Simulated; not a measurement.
Rows from a G0W0 calculation on InP (honeycomb monolayer) (G0W0 on PBEsol, plane waves, PAW; PAW set soft_1; 6×6×1 mesh, 707 empty bands, screening to 90 eV, PAW set soft_1 files), in eV. Spin-orbit coupling is left out.

```
row                      k  band   start       Σx  Σc at the solution      Vxc
  A                      Γ    c1  -4.053   -9.693              -3.313  -13.502
  B  (0.333, 0.333, 0.000)    c2   0.211   -3.726              -3.417   -7.391
  C                      Γ    v1  -5.393  -16.744               1.179  -15.006
  D  (0.333, 0.333, 0.000)    v1  -5.216  -14.331               1.385  -12.345
  E                      Γ    c2  -1.555   -3.340              -2.519   -6.058
  F  (0.333, 0.333, 0.000)    c1  -3.054   -6.378              -3.301  -10.051
```

Question: Work out each quasiparticle level and how far it moved.

The quasiparticle equation reads E = start + Σx + Σc(E) − Vxc.

```
row  E (eV)  shift (eV)
  A  -3.557      +0.496
  B   0.459      +0.248
  C  -5.953      −0.560
  D  -5.817      −0.601
  E  -1.356      +0.199
  F  -2.682      +0.372
```

The gap over the computed points goes from 1.16 eV to 2.26 eV.

Limits: not at the basis limit; coarse mesh for a sheet; no spin-orbit coupling.

Run time: 5.5 min on 8 threads of Arm Neoverse V1, shared host (G0W0, PBEsol, InP, 2 atoms, k-mesh 6×6×1, cutoff 420 eV, 707 empty bands, screening cutoff 90 eV, contour deformation).

[Paths, hosts, dates, memory and timing lines, banners, echoed tables and standing remarks are left out of the program output.]

[Logs are printed without paths, hosts, clocks, repeated set-up lines and the standing remarks that a program may print on its own settings, such as how far it seeks lower states.]

[Runs of the session that timed out or met a known fault of the program may be left out.]

[Cells called generated may have been cut or substituted from an entry of the Crystallography Open Database or the Materials Project.]

[Hosts, paths, dates, database ids (printed as entryN), source tags and the programs' standing remarks are cut or masked in the printed files.]
